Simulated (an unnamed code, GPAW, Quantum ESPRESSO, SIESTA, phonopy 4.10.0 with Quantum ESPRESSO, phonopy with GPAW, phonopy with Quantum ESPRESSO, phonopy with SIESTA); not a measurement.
## Sr3Ti (Fm-3m): frozen phonons in the unit cell

Wanted: relaxed cell and Γ modes of Sr3Ti (Fm-3m), from more than one program.

Program: Quantum ESPRESSO 7.5. Level of theory: DFT LDA, scalar-relativistic, plane waves, JTH PAW pseudopotentials (first level). Results are calculated unless marked as measured.

The structure was built from a prototype and need not be the compound's stable phase.

**1. The starting structure**

It takes space group Fm-3m (No. 225, cubic). Conventional cell: a = 8.882 Å, b = 8.882 Å, c = 8.882 Å, α = 90.00°, β = 90.00°, γ = 90.00°. Nearest to Ti lie 8 Sr at 3.85 Å. Nearest to Sr lie 8 Sr at 3.85 Å. Nearest to Sr lie 4 Ti at 3.85 Å and 4 Sr at 3.85 Å. Farther neighbours are not listed.

**2. A probe with smearing**

A cheap run with smearing and empty bands tells whether the crystal has a gap, which sets the smearing width and the k meshes later on.

This step: DFT LDA, scalar-relativistic, plane waves, PAW; PAW set soft_1 (unnamed code).

Input file input.yaml:

```yaml
crystal:
  lattice:
    - [-4.44121061, 0.0, 4.44121061]
    - [0.0, 4.44121061, 4.44121061]
    - [-4.44121061, 4.44121061, 0.0]
  atoms:
    - { symbol: Ti, position: [0.0, 0.0, 0.0] }
    - { symbol: Sr, position: [0.5, 0.5, 0.5] }
    - { symbol: Sr, position: [0.75, 0.75, 0.75] }
    - { symbol: Sr, position: [0.25, 0.25, 0.25] }
kpoints:
  mp_grid: { grid: [4, 4, 4] }
hamiltonian:
  xc: lda
  pseudopotentials: { kind: paw, paw: { folder: soft_1 }, xc_functional: pbe }
scf:
  occupations: { method: gaussian, width: 0.1 }
output:
  forces: true
  stress: true
  eigenvalues: true
```

Launch:

```sh
> dft run input.yaml --threads 4 --pin off --max-ram 9216MiB --backend cpu --events-out ev --progress --plain --runs-dir out
```

Numbers of over 12 decimals in the logs are rounded to 6 here.

What it wrote:

```text
Engine: dft, aarch64-unknown-linux-gnu
Pseudopotentials: kind: paw
Pseudopotential: Ti, paw, valence charge 12, recommended cutoff 420 eV (normal), soft_1/Ti.paw
Pseudopotential: Sr, paw, valence charge 10, recommended cutoff 420 eV (normal), soft_1/Sr.paw
Functional definition: SPW92
  exchange = slater_x
  correlation = pw_c
Crystal: 4 atoms, lattice volume = 175.200 Å³
Basis set: ecut = 420 eV, 3479 PW (Γ)
Bands: 26, of which v1, the nominal top of the filled ones, is band 21 counted from 1 (20 counted from 0)
Symmetry: 48 space group operations
Space group: Fm-3m (ITA 225), of the structure as read, at distance tolerance 5.6e-5 Å
k-points: 8 of 64
Non-local potential: Ti, projectors of the file, l = 0: 3, l = 1: 2, l = 2: 3, l = 3: 1
Non-local potential: Sr, projectors of the file, l = 0: 3, l = 1: 2, l = 2: 2
PAW form: soft (Blöchl's): semilocal exchange-correlation on the pseudo side does not see the compensation charge
[...]
Σ components = -12780.359573   (vs F -12780.359573, Δ=0.00e0)
--- Forces (eV/Å), atoms counted from 1 ---
  atom   1  Ti     0.00000000     0.00000000    -0.00000000
  atom   2  Sr     0.00000000     0.00000000    -0.00000000
  atom   3  Sr     0.00000000     0.00000000     0.00000000
  atom   4  Sr    -0.00000000     0.00000000     0.00000000
  max |Σ_I F_I| component: 1.85e-17 eV/Å
--- Stress (GPa, compression-positive) ---
       -3.177117      -0.000000      -0.000000
       -0.000000      -3.177117       0.000000
        0.000000       0.000000      -3.177117
  P = ⅓ Tr σ = -3.1771 GPa (-31.771 kbar)
--- Band table (eV; the first three rows and the last of 8) ---
  k-point 0: bands = [... 17 lower, 5.3030, 5.3030, 5.7578, 5.7578, 5.7578, 6.0595, 6.0595, 6.0595, ... 1 higher]
  k-point 1: bands = [... 17 lower, 5.0592, 5.4563, 5.4563, 5.6297, 5.8063, 5.8063, 6.0384, 6.0384, ... 1 higher]
  k-point 2: bands = [... 17 lower, 3.6257, 5.6775, 5.6775, 5.7204, 5.8586, 5.8586, 5.9734, 5.9734, ... 1 higher]
  k-point 7: bands = [... 17 lower, 4.4301, 4.4301, 4.5216, 5.9163, 6.0268, 6.0378, 6.0378, 6.1124, ... 1 higher]
[key lines of the parts left out:]
SCF converged after 13 iterations
Free energy (F): -12780.359573 eV
Fermi energy:    5.819200 eV
```

The job ended after 2 s (4 threads of Arm Neoverse V1, shared host; peak memory 0.47 GiB).

Numbers from this step:

* pressure: -3.177 GPa
* volume per atom: 43.80 Å³
* gap on the k-mesh: 0 eV

No gap opens on this mesh, so smearing is kept; the start stands at -3.2 GPa.

**3. The level's own cell, Quantum ESPRESSO LDA**

A level has its own equilibrium cell, which is sought here; levels that aren't relaxed below take the first one's cell. Plane waves with JTH PAW potentials: the basis doesn't move with the atoms and converges with the cutoff.

This step: DFT LDA, scalar-relativistic, plane waves, JTH PAW pseudopotentials (Quantum ESPRESSO 7.5).

Input file relax.py:

```python
import os
import numpy as np
from ase.io import read, write
from ase.calculators.espresso import Espresso, EspressoProfile
from ase.constraints import FixSymmetry
from ase.optimize import BFGS
from ase.filters import FrechetCellFilter

def calculator(label):
    return Espresso(profile=EspressoProfile(command='mpirun -n 4 pw.x -nk 4', pseudo_dir=os.path.abspath('pseudo')), directory=label,
                    pseudopotentials={'Ti': 'Ti.upf', 'Sr': 'Sr.upf'}, kpts=(8, 8, 8),
                    input_data=dict(ecutwfc=54.0, ecutrho=270.0, occupations='smearing', smearing='fd', degauss=0.00735, conv_thr=1e-10,
                                    mixing_beta=0.7, electron_maxstep=200, tprnfor=True, tstress=True, disk_io='none'))

atoms = read('POSCAR')
atoms.set_constraint(FixSymmetry(atoms, symprec=1e-3))
atoms.calc = calculator('relax')
opt = BFGS(FrechetCellFilter(atoms), trajectory='relax.traj')
if not opt.run(fmax=0.002, steps=80):
    raise RuntimeError('relaxation not converged')
print('cell', atoms.cell.cellpar().round(4), 'volume per atom', round(atoms.get_volume() / len(atoms), 4))
```

Input file POSCAR:

```
Ti Sr
 1.0000000000000000
    -4.4412106099999997    0.0000000000000000    4.4412106099999997
     0.0000000000000000    4.4412106099999997    4.4412106099999997
    -4.4412106099999997    4.4412106099999997    0.0000000000000000
 Ti  Sr 
   1   3
Direct
 -0.0000000000000000  0.0000000000000000 -0.0000000000000000
  0.5000000000000000  0.5000000000000000  0.5000000000000000
  0.7500000000000000  0.7500000000000000  0.7500000000000001
  0.2500000000000000  0.2500000000000000  0.2500000000000000
```

Launch:

```sh
> python relax.py
```

What it wrote:

```text
[clock times left out]
Step          Energy          fmax
BFGS:    0   -12764.438465        0.834588
BFGS:    1   -12764.467655        0.803722
BFGS:    2   -12764.780318        0.222746
BFGS:    3   -12764.801453        0.035757
BFGS:    4   -12764.802101        0.001306
cell [ 5.8591  5.8591  5.8591 60.     60.     60.    ] volume per atom 35.557
```

Relaxation path:

```tsv
step	energy less that of the first step (eV)	volume (Å³)
1	0.0000	175.20
2	-0.0292	173.64
3	-0.3419	149.45
4	-0.3630	141.10
5	-0.3636	142.23
```

```tsv
conventional cell, symmetrised	before	after	change
a (Å)	8.882	8.286	-6.7 %
b (Å)	8.882	8.286	-6.7 %
c (Å)	8.882	8.286	-6.7 %
volume (Å³/atom)	43.80	35.56	-18.8 %
```

Final coordinates:

```cif
data_structure
_symmetry_space_group_name_H-M 'P 1'
_symmetry_Int_Tables_number 1
_cell_length_a 5.8591
_cell_length_b 5.8591
_cell_length_c 5.8591
_cell_angle_alpha 60.000
_cell_angle_beta 60.000
_cell_angle_gamma 60.000
_cell_volume 142.23
loop_
_atom_site_label
_atom_site_type_symbol
_atom_site_fract_x
_atom_site_fract_y
_atom_site_fract_z
_atom_site_occupancy
Ti1 Ti 0.00000 0.00000 0.00000 1
Sr2 Sr 0.50000 0.50000 0.50000 1
Sr3 Sr 0.75000 0.75000 0.75000 1
Sr4 Sr 0.25000 0.25000 0.25000 1
```

Numbers from this step:

* volume per atom: 35.56 Å³

The cutoff is raised for this step, since the stress converges more slowly than the forces and a low one would shrink the cell.

**4. Forces on displaced atoms, Quantum ESPRESSO LDA (own cell)**

At the zone centre all cells move alike, so single atoms of the unit cell are moved, by 0.02 Å along the few directions that symmetry leaves unlike.

Input file forces.py:

```python
import os
import numpy as np
from ase.io import read, write
from ase.calculators.espresso import Espresso, EspressoProfile
from glob import glob

def calculator(label):
    return Espresso(profile=EspressoProfile(command='mpirun -n 4 pw.x -nk 4', pseudo_dir=os.path.abspath('pseudo')), directory=label,
                    pseudopotentials={'Ti': 'Ti.upf', 'Sr': 'Sr.upf'}, kpts=(8, 8, 8),
                    input_data=dict(ecutwfc=40.0, ecutrho=200.0, occupations='smearing', smearing='fd', degauss=0.00735, conv_thr=1e-10,
                                    mixing_beta=0.7, electron_maxstep=200, tprnfor=True, tstress=False, disk_io='none'))

forces = []
for name in sorted(glob('POSCAR-*')):
    atoms = read(name, format='vasp')
    atoms.calc = calculator(name.replace('POSCAR', 'disp'))
    forces.append(atoms.get_forces())
    print(name, 'energy', round(atoms.get_potential_energy(), 6), 'eV  largest force', round(float(abs(forces[-1]).max()), 5), 'eV/A', flush=True)
np.save('forces.npy', np.array(forces))
```

Input file POSCAR:

```
Ti Sr
 1.0000000000000000
    -4.1430325999999980    0.0000000000000000    4.1430325999999971
     0.0000000000000000    4.1430325999999997    4.1430325999999980
    -4.1430325999999980    4.1430325999999988    0.0000000000000000
 Ti  Sr 
   1   3
Direct
 -0.0000000000000000  0.0000000000000000 -0.0000000000000000
  0.5000000000000001  0.5000000000000002  0.4999999999999999
  0.7500000000000001  0.7500000000000001  0.7499999999999999
  0.2500000000000001  0.2500000000000001  0.2499999999999999
```

Input file displace.py:

```python
import phonopy
from phonopy.interface.calculator import read_crystal_structure, write_supercells_with_displacements

cell, info = read_crystal_structure('POSCAR', interface_mode='vasp')
ph = phonopy.Phonopy(cell, supercell_matrix=[1, 1, 1], primitive_matrix='P')
ph.generate_displacements(distance=0.02)
write_supercells_with_displacements('vasp', ph.supercell, ph.supercells_with_displacements)
ph.save('phonopy_disp.yaml')
print(len(ph.supercells_with_displacements), 'displaced supercells of', len(ph.supercell), 'atoms')
```

Launch:

```sh
> python displace.py
> python forces.py
```

What it wrote:

```text
POSCAR-001 energy -12764.792764 eV  largest force 0.02168 eV/A
POSCAR-002 energy -12764.792537 eV  largest force 0.03776 eV/A
POSCAR-003 energy -12764.79251 eV  largest force 0.0397 eV/A
```

The largest force components lie between 0.022 and 0.040 eV/Å. The forces are taken at 40 Ry, well under the cutoff of the relaxation, so they carry a larger basis error.

**5. Force constants by phonopy, Quantum ESPRESSO LDA (own cell)**

Forces over shifts give the constants, symmetry fills in the rest, and the drift of the forces is removed so that the acoustic modes vanish at Γ.

Input file phonons.py:

```python
import numpy as np
import phonopy

ph = phonopy.load('phonopy_disp.yaml', produce_fc=False, is_nac=False)
f = np.load('forces.npy')
ph.forces = f - f.mean(axis=1, keepdims=True)
ph.produce_force_constants()
ph.symmetrize_force_constants()
ph.run_qpoints([[0, 0, 0]])
print('THz', np.round(ph.qpoints.frequencies[0], 3))
ph.set_irreps([0, 0, 0], degeneracy_tolerance=0.05)
ph.show_irreps()
```

Launch:

```sh
> python phonons.py
```

What it wrote:

```text
THz [-0.     0.     0.     2.621  2.621  2.621  3.032  3.032  3.032  3.856
  3.856  3.856]

-------------------------------
  Irreducible representations
-------------------------------
q-point: [0. 0. 0.]
Point group: m-3m
Point group at q-point: m-3m

Original rotation matrices:

     1         2         3         4         5         6
 --------  --------  --------  --------  --------  --------
  1  0  0  -1  0  0   1  1  1  -1 -1 -1   0  1  0   0 -1  0
  0  1  0   0 -1  0   0  0 -1   0  0  1   1  0  0  -1  0  0
  0  0  1   0  0 -1  -1  0  0   1  0  0  -1 -1 -1   1  1  1

     7         8         9        10        11        12
 --------  --------  --------  --------  --------  --------
  0  0 -1   0  0  1   0  0  1   0  0 -1  -1  0  0   1  0  0
  1  1  1  -1 -1 -1  -1 -1 -1   1  1  1   0 -1  0   0  1  0
  0 -1  0   0  1  0   1  0  0  -1  0  0   1  1  1  -1 -1 -1

    13        14        15        16        17        18
 --------  --------  --------  --------  --------  --------
 -1 -1 -1   1  1  1   0 -1  0   0  1  0   0  0  1   0  0 -1
  0  0  1   0  0 -1  -1  0  0   1  0  0   0  1  0   0 -1  0
  0  1  0   0 -1  0   0  0 -1   0  0  1  -1 -1 -1   1  1  1

    19        20        21        22        23        24
 --------  --------  --------  --------  --------  --------
 -1  0  0   1  0  0  -1 -1 -1   1  1  1   0 -1  0   0  1  0
  0  0 -1   0  0  1   1  0  0  -1  0  0   1  1  1  -1 -1 -1
  0 -1  0   0  1  0   0  0  1   0  0 -1  -1  0  0   1  0  0

    25        26        27        28        29        30
 --------  --------  --------  --------  --------  --------
  1  0  0  -1  0  0   1  1  1  -1 -1 -1   0  1  0   0 -1  0
 -1 -1 -1   1  1  1   0 -1  0   0  1  0   0  0  1   0  0 -1
  0  1  0   0 -1  0   0  0 -1   0  0  1   1  0  0  -1  0  0

    31        32        33        34        35        36
 --------  --------  --------  --------  --------  --------
  0  0 -1   0  0  1  -1 -1 -1   1  1  1   0 -1  0   0  1  0
[...]
37        38        39        40        41        42
 --------  --------  --------  --------  --------  --------
[...]
43        44        45        46        47        48
 --------  --------  --------  --------  --------  --------
[...]
Transformation matrix:

-0.500  0.000 -0.500
 0.000  0.500  0.500
 0.500  0.500  0.000

Rotation matrices after transformation matrix:

     E         i        C4        S4       C4^2       sgh
 --------  --------  --------  --------  --------  --------
[...]
C4        S4       C4^2       sgh       C2        sgd
 --------  --------  --------  --------  --------  --------
[...]
C4^2       sgh       C2        sgd       C3        S6
 --------  --------  --------  --------  --------  --------
[...]
C2        sgd       C3        S6        C4        S4
 --------  --------  --------  --------  --------  --------
[...]
C3        S6        C2        sgd       C3        S6
 --------  --------  --------  --------  --------  --------
[...]
C4        S4        C3        S6        C4        S4
 --------  --------  --------  --------  --------  --------
[...]
0  1  0   0 -1  0   0  0  1   0  0 -1   0  0  1   0  0 -1
  1  0  0  -1  0  0   1  0  0  -1  0  0   0 -1  0   0  1  0

    C3        S6        C2        sgd       C3        S6
 --------  --------  --------  --------  --------  --------
  0 -1  0   0  1  0  -1  0  0   1  0  0   0 -1  0   0  1  0
  0  0  1   0  0 -1   0  0  1   0  0 -1   0  0 -1   0  0  1
 -1  0  0   1  0  0   0  1  0   0 -1  0   1  0  0  -1  0  0

    C2        sgd       C3        S6        C4        S4
 --------  --------  --------  --------  --------  --------
 -1  0  0   1  0  0   0  1  0   0 -1  0   1  0  0  -1  0  0
  0  0 -1   0  0  1   0  0 -1   0  0  1   0  0 -1   0  0  1
  0 -1  0   0  1  0  -1  0  0   1  0  0   0  1  0   0 -1  0

Character table:

  1 (  -0.000): T1u
    ( 3,   0.0) ( 3, 180.0) ( 1,   0.0) ( 1, 180.0) ( 1, 180.0) ( 1,   0.0)
    ( 1,   0.0) ( 1, 180.0) ( 1, 180.0) ( 1,   0.0) ( 1, 180.0) ( 1,   0.0)
    ( 1, 180.0) ( 1,   0.0) ( 1, 180.0) ( 1,   0.0) ( 0,   0.0) ( 0,   0.0)
    ( 1, 180.0) ( 1,   0.0) ( 0,   0.0) ( 0,   0.0) ( 1,   0.0) ( 1, 180.0)
    ( 0,   0.0) ( 0,   0.0) ( 1, 180.0) ( 1,   0.0) ( 0,   0.0) ( 0,   0.0)
    ( 1,   0.0) ( 1, 180.0) ( 0,   0.0) ( 0,   0.0) ( 1,   0.0) ( 1, 180.0)
    ( 0,   0.0) ( 0,   0.0) ( 1, 180.0) ( 1,   0.0) ( 0,   0.0) ( 0,   0.0)
    ( 1, 180.0) ( 1,   0.0) ( 0,   0.0) ( 0,   0.0) ( 1,   0.0) ( 1, 180.0)

  4 (   2.621): T1u
    ( 3,   0.0) ( 3, 180.0) ( 1,   0.0) ( 1, 180.0) ( 1, 180.0) ( 1,   0.0)
    ( 1,   0.0) ( 1, 180.0) ( 1, 180.0) ( 1,   0.0) ( 1, 180.0) ( 1,   0.0)
    ( 1, 180.0) ( 1,   0.0) ( 1, 180.0) ( 1,   0.0) ( 0,   0.0) ( 0,   0.0)
    ( 1, 180.0) ( 1,   0.0) ( 0,   0.0) ( 0,   0.0) ( 1,   0.0) ( 1, 180.0)
    ( 0,   0.0) ( 0,   0.0) ( 1, 180.0) ( 1,   0.0) ( 0,   0.0) ( 0,   0.0)
    ( 1,   0.0) ( 1, 180.0) ( 0,   0.0) ( 0,   0.0) ( 1,   0.0) ( 1, 180.0)
    ( 0,   0.0) ( 0,   0.0) ( 1, 180.0) ( 1,   0.0) ( 0,   0.0) ( 0,   0.0)
    ( 1, 180.0) ( 1,   0.0) ( 0,   0.0) ( 0,   0.0) ( 1,   0.0) ( 1, 180.0)

  7 (   3.032): T2g
[...]
10 (   3.856): T1u
    ( 3,   0.0) ( 3, 180.0) ( 1,   0.0) ( 1, 180.0) ( 1, 180.0) ( 1,   0.0)
    ( 1,   0.0) ( 1, 180.0) ( 1, 180.0) ( 1,   0.0) ( 1, 180.0) ( 1,   0.0)
    ( 1, 180.0) ( 1,   0.0) ( 1, 180.0) ( 1,   0.0) ( 0,   0.0) ( 0,   0.0)
    ( 1, 180.0) ( 1,   0.0) ( 0,   0.0) ( 0,   0.0) ( 1,   0.0) ( 1, 180.0)
    ( 0,   0.0) ( 0,   0.0) ( 1, 180.0) ( 1,   0.0) ( 0,   0.0) ( 0,   0.0)
    ( 1,   0.0) ( 1, 180.0) ( 0,   0.0) ( 0,   0.0) ( 1,   0.0) ( 1, 180.0)
    ( 0,   0.0) ( 0,   0.0) ( 1, 180.0) ( 1,   0.0) ( 0,   0.0) ( 0,   0.0)
    ( 1, 180.0) ( 1,   0.0) ( 0,   0.0) ( 0,   0.0) ( 1,   0.0) ( 1, 180.0)
```

Worked out from the results:

| Property | Result |
| --- | --- |
| highest optical zone-centre mode (no LO-TO term) | 128.6 cm⁻¹ |
| lowest optical zone-centre mode | 87.43 cm⁻¹ |

No LO-TO term; unit eigenvectors of the mass-weighted matrix. Modes at Γ, with each element's share of the kinetic energy:

```tsv
mode	frequency (cm⁻¹)	symmetry	Ti %	Sr %
1	0.0	T1u	15	85
2	0.0	T1u	15	85
3	0.0	T1u	15	85
4	87.4	T1u	59	41
5	87.4	T1u	59	41
6	87.4	T1u	59	41
7	101.1	T2g	0	100
8	101.1	T2g	0	100
9	101.1	T2g	0	100
10	128.6	T1u	25	75
11	128.6	T1u	25	75
12	128.6	T1u	25	75
```

Displacements in mode 5 (87.4 cm⁻¹), the largest set to 1:
```
Ti1  0.00  0.29  1.00
Sr2  0.00 -0.18 -0.61
Sr3  0.00  0.01  0.03
Sr4  0.00  0.01  0.03
```

Displacements in mode 8 (101.1 cm⁻¹), the largest set to 1:
```
Ti1  0.00  0.00  0.00
Sr2  0.00  0.00  0.00
Sr3  0.02 -0.75 -1.00
Sr4 -0.02  0.75  1.00
```

The lowest optical mode at Γ lies at 87 cm⁻¹.

**6. Relaxing the cell, GPAW LDA**

A level has its own equilibrium cell, which is sought here; levels that aren't relaxed below take the first one's cell. Plane waves don't move with the atoms and converge with the cutoff; the PAW setups add fixed atomic parts.

This step: DFT LDA, scalar-relativistic, plane waves, GPAW PAW setups (GPAW 26.7.0).

Input file relax.py:

```python
import os
import numpy as np
from ase.io import read, write
from gpaw import GPAW, PW, FermiDirac
from ase.constraints import FixSymmetry
from ase.optimize import BFGS
from ase.filters import FrechetCellFilter

def calculator(label):
    return GPAW(mode=PW(650), xc='LDA', kpts={'size': (10, 10, 10), 'gamma': True}, occupations=FermiDirac(0.1),
                convergence={'forces': 1e-4, 'density': 1e-7}, maxiter=200, txt=label + '.txt')

atoms = read('POSCAR')
atoms.set_constraint(FixSymmetry(atoms, symprec=1e-3))
atoms.calc = calculator('relax')
opt = BFGS(FrechetCellFilter(atoms), trajectory='relax.traj')
if not opt.run(fmax=0.002, steps=80):
    raise RuntimeError('relaxation not converged')
print('cell', atoms.cell.cellpar().round(4), 'volume per atom', round(atoms.get_volume() / len(atoms), 4))
```

POSCAR is that of step 4.

Launch:

```sh
> mpirun -n 4 gpaw python relax.py
```

What it wrote:

```text
[clock times left out]
Step          Energy          fmax
BFGS:    0      -10.933306        0.024518
BFGS:    1      -10.933380        0.023275
BFGS:    2      -10.934174        0.000002
cell [ 5.8693  5.8693  5.8693 60.     60.     60.    ] volume per atom 35.7417
cell [ 5.8693  5.8693  5.8693 60.     60.     60.    ] volume per atom 35.7417
cell [ 5.8693  5.8693  5.8693 60.     60.     60.    ] volume per atom 35.7417
cell [ 5.8693  5.8693  5.8693 60.     60.     60.    ] volume per atom 35.7417
```

The steps of the relaxation:

```tsv
step	energy less that of the first step (eV)	volume (Å³)
1	0.0000	142.23
2	-0.0001	142.27
3	-0.0009	142.97
```

```tsv
conventional cell, symmetrised	before	after	change
a (Å)	8.286	8.300	+0.2 %
b (Å)	8.286	8.300	+0.2 %
c (Å)	8.286	8.300	+0.2 %
volume (Å³/atom)	35.56	35.74	+0.5 %
```

The relaxed structure:

```
Ti Sr
1.0
    -4.15020    0.00000    4.15020
     0.00000    4.15020    4.15020
    -4.15020    4.15020    0.00000
Ti Sr
1 3
Direct
  0.00000 0.00000 0.00000
  0.50000 0.50000 0.50000
  0.75000 0.75000 0.75000
  0.25000 0.25000 0.25000
```

Numbers from this step:

| Quantity | Value |
| --- | --- |
| volume per atom | 35.74 Å³ |

Its volume is 0.5 % above that of the first level. The cutoff is raised for this step, since the stress converges more slowly than the forces and a low one would shrink the cell.

(Continued in part 2 of 3.)

[Host names and launcher messages were left out of these logs when they were recorded.]

[Logs are printed without paths, hosts, clocks, repeated set-up lines and the standing remarks that a program may print on its own settings, such as how far it seeks lower states.]

[Hosts, paths, dates, database ids (printed as entryN), source tags and the programs' standing remarks are cut or masked in the printed files.]
